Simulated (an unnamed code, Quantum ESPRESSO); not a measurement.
# 1T-GeS2, layer by layer, part 7 of 8

Aim: screening, gap and ionisation potential of 1T-GeS2 against the number of layers.

Quantum ESPRESSO 7.5; plane-wave DFT, RPBE, GBRV ultrasoft pseudopotentials made under PBE; geometry by the unnamed code with PAW datasets.

So far. Step 13 (Electrostatic potential, 2 layers): The slope in the vacuum is 0.100 eV/Å for an applied 0.10 V/Å, as it should be. Step 14 (Band structure, 2 layers: no field): Along this path the valence top lies between Γ and M and the conduction bottom at M.

**19. Ground state, 3 layers: field 0.1 V/Å**

File n3.f1.in:

```
&control
  prefix = 'n3.f1'
  outdir = './out'
  pseudo_dir = './pseudo'
  calculation = 'scf'
  tprnfor = .true.
  tefield = .true.
  dipfield = .true.
/
&system
  ibrav = 0
  nat = 9
  ntyp = 2
  ecutwfc = 40
  ecutrho = 200
  input_dft = 'rpbe'
  occupations = 'smearing'
  smearing = 'fd'
  degauss = 0.004
  edir = 3
  emaxpos = 0.97
  eopreg = 0.04
  eamp = 0.00194469
  nbnd = 43
/
&electrons
  conv_thr = 1e-09
  mixing_beta = 0.4
  electron_maxstep = 120
  mixing_mode = 'plain'
  startingpot = 'file'
/
ATOMIC_SPECIES
  S   32.0600  s_pbe_v1.4.uspp.F.UPF
  Ge  72.6300  ge_pbe_v1.4.uspp.F.UPF
CELL_PARAMETERS angstrom
  3.41454776072662 -0.00000000000000 -0.00000000000000
  -1.70727388036331 2.95708510322452 0.00000000000000
  -0.00000000000000 0.00000000000000 28.96656314600000
ATOMIC_POSITIONS crystal
  S   0.666666666667 0.333333333333 0.252953505641
  Ge  -0.000000000000 -0.000000000000 0.301207661401
  S   0.333333333333 0.666666666667 0.349387685393
  S   0.666666666667 0.333333333333 0.451841645402
  Ge  0.000000000000 0.000000000000 0.500007050108
  S   0.333333333333 0.666666666667 0.548172511586
  S   0.666666666667 0.333333333333 0.650605194561
  Ge  0.000000000000 0.000000000000 0.698785294267
  S   0.333333333333 0.666666666667 0.747039451641
K_POINTS automatic
  12 12 1 0 0 0
```

Run with:

```
$ cp -r out/n3.f0.save out/n3.f1.save
$ OMP_NUM_THREADS=1 mpirun -n 4 pw.x -nk 4 -in n3.f1.in > n3.f1.out
```

What it wrote:

```text
[banner, memory and clock lines left out]
Program PWSCF v.7.5 starts
[...]
number of electrons       =        78.00
     number of Kohn-Sham states=           43
     kinetic-energy cutoff     =      40.0000  Ry
     charge density cutoff     =     200.0000  Ry
[...]
number of k points=    74  Fermi-Dirac smearing, width (Ry)=  0.0040
[...]
Dense  grid:    94489 G-vectors     FFT dimensions: (  30,  30, 250)
[...]
The initial density is read from file :
[...]
negative rho (up, down):  4.694E-05 0.000E+00
[...]
Starting wfcs are   51 randomized atomic wfcs
[...]
negative rho (up, down):  4.666E-05 0.000E+00
[...]
estimated scf accuracy    <       0.19226226 Ry
[...]
negative rho (up, down):  2.405E-05 0.000E+00
[...]
estimated scf accuracy    <     494.78341020 Ry
[...]
negative rho (up, down):  2.406E-05 0.000E+00
[...]
estimated scf accuracy    <       0.04908631 Ry
[...]
negative rho (up, down):  2.417E-05 0.000E+00
[...]
estimated scf accuracy    <       0.02603288 Ry
[...]
negative rho (up, down):  2.434E-05 0.000E+00
[...]
estimated scf accuracy    <       0.02104450 Ry
[...]
negative rho (up, down):  2.455E-05 0.000E+00
[...]
estimated scf accuracy    <       0.01688095 Ry
[...]
negative rho (up, down):  2.504E-05 0.000E+00
[...]
estimated scf accuracy    <       0.01304267 Ry
[...]
negative rho (up, down):  2.554E-05 0.000E+00
[...]
estimated scf accuracy    <       0.00777696 Ry
[...]
negative rho (up, down):  2.621E-05 0.000E+00
[...]
estimated scf accuracy    <       0.00551293 Ry
[...]
negative rho (up, down):  2.878E-05 0.000E+00
[...]
estimated scf accuracy    <       0.00393958 Ry
[...]
negative rho (up, down):  4.738E-05 0.000E+00
[...]
estimated scf accuracy    <       0.00179594 Ry
[...]
negative rho (up, down):  4.065E-05 0.000E+00
[...]
estimated scf accuracy    <       0.00090167 Ry
[...]
negative rho (up, down):  4.152E-05 0.000E+00
[...]
estimated scf accuracy    <       0.00089246 Ry
[...]
negative rho (up, down):  3.781E-05 0.000E+00
[...]
estimated scf accuracy    <       0.00080966 Ry
[...]
negative rho (up, down):  3.690E-05 0.000E+00
[...]
estimated scf accuracy    <       0.00088057 Ry
[...]
negative rho (up, down):  3.675E-05 0.000E+00
[...]
estimated scf accuracy    <       0.00085964 Ry
[...]
negative rho (up, down):  4.076E-05 0.000E+00
[...]
estimated scf accuracy    <       0.00071941 Ry
[...]
negative rho (up, down):  4.000E-05 0.000E+00
[...]
estimated scf accuracy    <       0.00011979 Ry
[...]
negative rho (up, down):  4.657E-05 0.000E+00
[...]
estimated scf accuracy    <       0.00004976 Ry
[...]
negative rho (up, down):  4.845E-05 0.000E+00
[...]
estimated scf accuracy    <       0.00000071 Ry
[...]
negative rho (up, down):  4.995E-05 0.000E+00
[...]
estimated scf accuracy    <       0.00000046 Ry
[...]
negative rho (up, down):  4.858E-05 0.000E+00
[...]
estimated scf accuracy    <       0.00000003 Ry
[...]
negative rho (up, down):  4.787E-05 0.000E+00
[...]
estimated scf accuracy    <       0.00000006 Ry
[...]
negative rho (up, down):  4.713E-05 0.000E+00
[...]
estimated scf accuracy    <       0.00000001 Ry
[...]
negative rho (up, down):  4.696E-05 0.000E+00
[...]
estimated scf accuracy    <       0.00000001 Ry
[...]
negative rho (up, down):  4.689E-05 0.000E+00
[...]
Computed dipole along edir(3) :
        Dipole                0.1543 Ry au,          0.3922 Debye
        Dipole field          0.0010 Ry au,
        E field amplitude [Ha a.u.]:  1.9447E-03
        Potential amp.        0.1011 Ry
        Total length         52.5493 bohr
[...]
the Fermi energy is     1.9356 ev
!    total energy              =    -786.17187784 Ry
     estimated scf accuracy    <          3.9E-10 Ry
     smearing contrib. (-TS)   =      -0.00001198 Ry
     internal energy E=F+TS    =    -786.17186585 Ry
[...]
one-electron contribution =   -3984.10290873 Ry
     hartree contribution      =    2034.01730377 Ry
     xc contribution           =    -226.42113072 Ry
     ewald contribution        =    1390.33531842 Ry
     electric field correction =      -0.00044859 Ry
     convergence has been achieved in  26 iterations
     negative rho (up, down):  4.689E-05 0.000E+00
[...]
Total force =     0.011656     Total SCF correction =     0.000120
[...]
```

Read from the output:

```
free energy                          : -10696.4133 eV
energy at zero smearing              : -10696.4132 eV
Fermi energy                         : 1.936 eV
dipole along the normal              : 0.08165 e·Å
valence top, on the run's zero       : 1.566 eV
conduction bottom, on the run's zero : 2.245 eV
gap by band count                    : 0.6790 eV
```

**20. Potential by pp.x, 3 layers**

File n3.f1.pot.in:

```
&inputpp
  prefix = 'n3.f1'
  outdir = './out'
  filplot = 'n3.f1.pot.dat'
  plot_num = 11
/
```

Run with:

```
$ OMP_NUM_THREADS=1 mpirun -n 4 pp.x -in n3.f1.pot.in > n3.f1.pot.out
```

Numbers from this step:

* slope of the potential above: 0.1001 eV/Å
* upper vacuum line continued to the top atoms, over the valence top: 6.252 eV
* slope of the potential below: 0.09996 eV/Å
* lower vacuum line continued to the bottom atoms, over the valence top: 6.284 eV

The slope in the vacuum is 0.100 eV/Å for an applied 0.10 V/Å, as it should be.

(Part 7 of 8 ends here.)

[Logs are printed without paths, hosts, clocks, repeated set-up lines and the standing remarks that a program may print on its own settings, such as how far it seeks lower states.]

[Hosts, paths, dates, database ids (printed as entryN), source tags and the programs' standing remarks are cut or masked in the printed files.]

[Maps of the electrostatic potential energy from the unnamed code leave out the sawtooth potential of an applied field or a dipole correction, so their vacuum need not be flat; planar profiles and work functions include it.]
